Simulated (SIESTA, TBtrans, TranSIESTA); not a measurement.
# Green-function transport: 2 layers of Ir in Fe(110), on the host's in-plane sites, part 3 of 3

Aim: the magnetoresistance of 2 layers of Ir in Fe(110), on the host's in-plane sites. The current runs along the third cell vector; the first and last atoms are layers of the leads.

SIESTA 5.4.2, TranSIESTA 5.4.2 and TBtrans 5.4.2; PBE, numerical atomic orbitals (DZP), PseudoDojo norm-conserving files converted to PSML; Green functions with half-infinite leads (the session's first sound run).

So far, conductance (G₀): step 4 (transmission at zero bias, case parallel) 0.458.

## 6. The junction at zero bias, case antiparallel

This step: PBE, numerical atomic orbitals (DZP), PseudoDojo norm-conserving files converted to PSML; open system by non-equilibrium Green functions (TranSIESTA 5.4.2).

System of this step: 2 layers of Ir in Fe(110), on the host's in-plane sites, antiparallel. The cell holds 14 atoms: 12 Fe and 2 Ir. Cell: a = 2.830 Å, b = 2.451 Å, c = 29.131 Å, α = 90.0°, β = 90.0°, γ = 54.7°. Regions: left electrode layer, 4 atoms (4 Fe); scattering region, 6 atoms (4 Fe and 2 Ir); right electrode layer, 4 atoms (4 Fe). The structure's axis is c.

Changed here: antiparallel.

Input file DEV.fdf:

```
SystemLabel DEV
NumberOfAtoms 14
NumberOfSpecies 2
%block ChemicalSpeciesLabel
  1 26 Fe
  2 77 Ir
%endblock ChemicalSpeciesLabel
LatticeConstant 1.0 Ang
%block LatticeVectors
  2.830000 0.000000 0.000000
  1.415000 2.001112 0.000000
  0.000000 0.000000 29.130695
%endblock LatticeVectors
AtomicCoordinatesFormat Ang
%block AtomicCoordinatesAndAtomicSpecies
  0.000000 0.000000 1.000556 1
  1.415000 0.000000 3.001668 1
  0.000000 0.000000 5.002780 1
  1.415000 0.000000 7.003893 1
  0.000000 0.000000 9.005005 1
  1.415000 0.000000 11.006117 1
  0.000000 0.000000 13.286010 2
  1.415000 0.000000 15.844685 2
  0.000000 0.000000 18.124578 1
  1.415000 0.000000 20.125690 1
  0.000000 0.000000 22.126802 1
  1.415000 0.000000 24.127915 1
  0.000000 0.000000 26.129027 1
  1.415000 0.000000 28.130139 1
%endblock AtomicCoordinatesAndAtomicSpecies
%block DM.InitSpin
  1 2.50
  2 2.50
  3 2.50
  4 2.50
  5 2.50
  6 2.50
  9 -2.50
  10 -2.50
  11 -2.50
  12 -2.50
  13 -2.50
  14 -2.50
%endblock DM.InitSpin
XC.Functional GGA
XC.Authors PBE
PAO.BasisSize DZP
PAO.EnergyShift 0.01 Ry
PAO.SplitNorm 0.15
Mesh.Cutoff 300 Ry
ElectronicTemperature 300 K
Spin polarized
MaxSCFIterations 200
SCF.MustConverge true
SCF.DM.Tolerance 0.002
SCF.H.Tolerance 0.03 eV
TS.SCF.DM.Tolerance 0.0001
TS.SCF.H.Tolerance 2.205e-04 Ry
SCF.Mixer.Method Pulay
SCF.Mixer.Weight 0.05
SCF.Mixer.History 10
WriteMullikenPop 1
%block kgrid.MonkhorstPack
  10 0 0 0.0
  0 10 0 0.0
  0 0 2 0.0
%endblock kgrid.MonkhorstPack
%block TS.Elecs
  Left
  Right
%endblock TS.Elecs
%block TS.Elec.Left
  HS ELEC.TSHS
  DM-init bulk
  chemical-potential Left
  semi-inf-direction -A3
  electrode-position 1
  bulk true
  Eta 0.0001 eV
  Out-of-core true
  tbt.Out-of-core false
%endblock TS.Elec.Left
%block TS.Elec.Right
  HS ELECR.TSHS
  DM-init bulk
  chemical-potential Right
  semi-inf-direction +A3
  electrode-position end -1
  bulk true
  Eta 0.0001 eV
  Out-of-core true
  tbt.Out-of-core false
%endblock TS.Elec.Right
%block TS.ChemPots
  Left
  Right
%endblock TS.ChemPots
%block TS.ChemPot.Left
  mu V/2
  contour.eq
    begin
      C-Left
      T-Left
    end
%endblock TS.ChemPot.Left
%block TS.Contour.C-Left
  part circle
  from -120.0 eV + V/2 to -10 kT + V/2
  points 40
  method g-legendre
%endblock TS.Contour.C-Left
%block TS.Contour.T-Left
  part tail
  from prev to inf
  points 10
  method g-fermi
%endblock TS.Contour.T-Left
%block TS.ChemPot.Right
  mu -V/2
  contour.eq
    begin
      C-Right
      T-Right
    end
%endblock TS.ChemPot.Right
%block TS.Contour.C-Right
  part circle
  from -120.0 eV - V/2 to -10 kT - V/2
  points 40
  method g-legendre
%endblock TS.Contour.C-Right
%block TS.Contour.T-Right
  part tail
  from prev to inf
  points 10
  method g-fermi
%endblock TS.Contour.T-Right
TS.Elecs.Neglect.Principal true
TS.Contours.Eq.Pole 2.5 eV
%block TS.Contours.nEq
  neq
%endblock TS.Contours.nEq
%block TS.Contour.nEq.neq
  part line
  from -|V|/2 - 5 kT to |V|/2 + 5 kT
  delta 0.02 eV
  method mid-rule
%endblock TS.Contour.nEq.neq
Diag.ParallelOverK true
SaveElectrostaticPotential true
DM.UseSaveDM true
SolutionMethod transiesta
TS.Voltage 0 eV
TS.SCF.dQ.Converge false
TS.Contours.nEq.Eta 0.005 eV
```

Launch:

```bash
> OMP_NUM_THREADS=1 mpirun -n 4 siesta DEV.fdf > antiparallel.scf0.out
```

The log of the run:

```text
[...]
initatomlists: Number of atoms, orbitals, and projectors:     14   266   280
siesta: k-grid: Number of k-points = 116
ts: Voltage                                         =    0.0000 Volts
Attempting to read DM, EDM from TSDE file... Failed...
Attempting to read DM from file... Failed...
InitMesh: MESH = 30 x 24 x 320 = 230400
[...]
iscf     Eharris(eV)        E_KS(eV)     FreeEng(eV)     dDmax    Ef(eV) dHmax(eV)
[...]
ts-scf:   72   -58195.116410   -58195.108920   -58195.108920  0.000829 -4.861463  0.004396
[...]
ts-scf:   74   -58195.106303   -58195.107075   -58195.107075  0.000238 -4.861463  0.003000
ts-q:    97.686    63.673     0.333    63.673     0.333  0.250E-01 -0.253E-02
ts-scf:   75   -58195.107961   -58195.107506   -58195.107506  0.000044 -4.861463  0.001589
[...]
SCF Convergence by DM+H criterion
max |DM_out - DM_in|         :     0.0000444996
max |H_out - H_in|      (eV) :     0.0015890107
     Q(TS) - Q(dev)          :     0.0249769608
SCF cycle converged after 75 iterations
Total charge                  [Q]  :    113.01122    113.01375    226.02498
Excess charge                [dQ]  :  2.49770E-02
siesta:         Total =  -47179.364524
siesta:         Fermi =      -4.861463
Job completed
```

Run time: 15 min. Hardware: 4 MPI ranks of Arm Neoverse V1, shared host; peak memory 0.97 GiB.

Numbers from this step:

| Property | Result |
| --- | --- |
| orbitals | 266 |
| excess charge of the open region | 0.025 e |

Mulliken moment by atom:

| atom | Mulliken moment (μB) |
| --- | --- |
| Fe1 | 2.18 |
| Fe2 | 2.18 |
| Fe3 | 2.18 |
| Fe4 | 2.18 |
| Fe5 | 2.28 |
| Fe6 | 2.71 |
| Ir7 | 0.25 |
| Ir8 | -0.25 |
| Fe9 | -2.71 |
| Fe10 | -2.29 |
| Fe11 | -2.18 |
| Fe12 | -2.18 |
| Fe13 | -2.18 |
| Fe14 | -2.18 |

The open region is not held to a fixed charge; it ends 0.025 electron over neutrality, which is small.

## 7. Transmission at zero bias, case antiparallel

This step: PBE, numerical atomic orbitals (DZP), PseudoDojo norm-conserving files converted to PSML; open system by non-equilibrium Green functions (TBtrans 5.4.2).

Input file TBT.fdf:

```
TS.Voltage 0 eV
%block TBT.k
  18 0 0 0.0
  0 20 0 0.0
  0 0 1 0.0
%endblock TBT.k
%block TBT.Contour.line
  from -1.02 eV to 1.02 eV
  delta 0.04 eV
  method mid-rule
%endblock TBT.Contour.line
TBT.T.Bulk true
TBT.DOS.Gf true
TBT.T.Eig 0
TBT.Elecs.Eta 0.0001 eV
%include DEV.fdf
```

Launch:

```bash
> OMP_NUM_THREADS=1 mpirun -n 4 tbtrans TBT.fdf > antiparallel.tbt0.out
```

The log of the run:

```text
[set-up: chosen lines alone; mixer, timer, moment and ruler lines and repeats of a warning are left out throughout]
                           *  WELCOME TO TBtrans  *
reinit: Reading from file TBT.fdf
reinit: System Label: DEV
tbt: Number of transport k-points = 182
tbt: Electronic temperature (reference)             =  300.0000 K
tbt: No applied bias
tbt:           >> Electrodes <<
tbt: >> Left
tbt:   Chemical shift                               =    0.000000 eV
tbt:   Electronic temperature                       =  300.000000 K
[...]
Left principal cell is perfect!
 Right principal cell is perfect!
Region (6): [A]-device
  [ 5 -- 10 ]
  [ 1 -- 4 ]
  [ 5 -- 7 ]
  [ 11 -- 14 ]
  [ 8 -- 10 ]
Region (3): [TRI] device region
tbt: [memory] sum of electrode and sparse: 6.676 MB
tbt: Estimated file size of DEV.TBT_UP.nc: 9.536 MB
[...]
Currents (ensure entire Fermi function window):
Left -> Right, V [V] / I [A]:  0.00000     V /  0.00000     A
Left -> Right, V [V] / P [W]:  0.00000     V /  0.00000     W
[...]
tbt: Estimated file size of DEV.TBT_DN.nc: 9.536 MB
[...]
Currents (ensure entire Fermi function window):
Left -> Right, V [V] / I [A]:  0.00000     V /  0.00000     A
Left -> Right, V [V] / P [W]:  0.00000     V /  0.00000     W
```

Elapsed: 3.5 min, on 4 MPI ranks; peak memory 0.27 GiB.

Numbers from this step:

```
transmission of spin up   : 0.1529
transmission of spin down : 0.1529
conductance               : 0.1498 G₀
conductance per area      : 2.05e14 S/m²
```

Each spin. Table of transmission, up = down by energy, zero at the Fermi level:

energy (eV), transmission, up = down and a bar from the least value:
```
   -1.000      0.292 ################
   -0.920      0.383 ########################
   -0.880      0.423 ###########################
   -0.800      0.427 ###########################
   -0.720      0.442 #############################
   -0.680      0.458 ##############################
   -0.640      0.455 ##############################
   -0.600      0.442 #############################
   -0.520      0.416 ##########################
   -0.440      0.382 #######################
   -0.360      0.343 ####################
   -0.320      0.302 #################
   -0.240      0.242 ###########
   -0.160      0.190 #######
   -0.120      0.151 ####
   -0.040      0.161 ####
    0.000      0.153 ####
    0.040      0.143 ###
    0.120      0.110 
    0.160      0.111 
    0.240      0.121 #
    0.320      0.129 ##
    0.360      0.124 #
    0.440      0.128 ##
    0.520      0.142 ###
    0.600      0.153 ####
    0.640      0.142 ###
    0.720      0.146 ###
    0.800      0.193 #######
    0.880      0.232 ###########
    0.920      0.239 ###########
    1.000      0.248 ############
```

The conductance is 0.150 G0, 0.33 times that of the case parallel. Per area that is a resistance of 0.00488 Ω µm².

## 8. Magnetoresistance

This step: magnetoresistance from the two alignments (SIESTA post-processed).

The two alignments give the magnetoresistance, (G parallel − G antiparallel) / G antiparallel.

This step gave:

```
conductance, parallel     : 0.4584 G₀
conductance, antiparallel : 0.1498 G₀
magnetoresistance         : 205.9 %
```

## 9. Results

* conductance, parallel: 0.458 G₀
* conductance, antiparallel: 0.150 G₀
* magnetoresistance: 206 %

Turning one lead's moments takes the conductance from 0.458 to 0.150 G0, a magnetoresistance of (0.4584 − 0.1498) / 0.1498 = 206 %. In the case parallel the junction passes 49 % of what the lead's channels allow. Its spin polarisation (up − down)/(up + down) at the Fermi level is 41 %, and it runs from 36 to 42 % within 0.08 eV. The geometry stands as built, unrelaxed; at zero bias the first case bears forces up to 0.63 eV/Å on atoms away from the electrode layers. In the case antiparallel T(E), summed over spins, doesn't run one way near the Fermi level; it lies from 0.25 to 0.32 within 0.08 eV. The transverse mesh and the energy step were not refined, so the conductance is not shown to be converged. TranSIESTA warns that the electrodes have fewer than the 20 k-points along the current that it recommends. The film keeps the host's in-plane lattice and layer stacking, a strained phase that need not be stable. bcc stacking is not the stable structure of Ir, so the film is a hypothetical or metastable phase. Moments are collinear throughout. Spin-orbit coupling is left out. Of the session's 8 records, 1 is not shown: repeated electrode runs and relaxations, cycles of the same form as earlier ones, some side tests of settings, or summaries that rest on unsound runs.

[Logs are printed without paths, hosts, clocks, repeated set-up lines and the standing remarks that a program may print on its own settings, such as how far it seeks lower states.]

[Hosts, paths, dates, database ids (printed as entryN), source tags and the programs' standing remarks are cut or masked in the printed files.]

[The hand estimate by Mott's formula is printed only where it lies within 25 % of the full integral.]
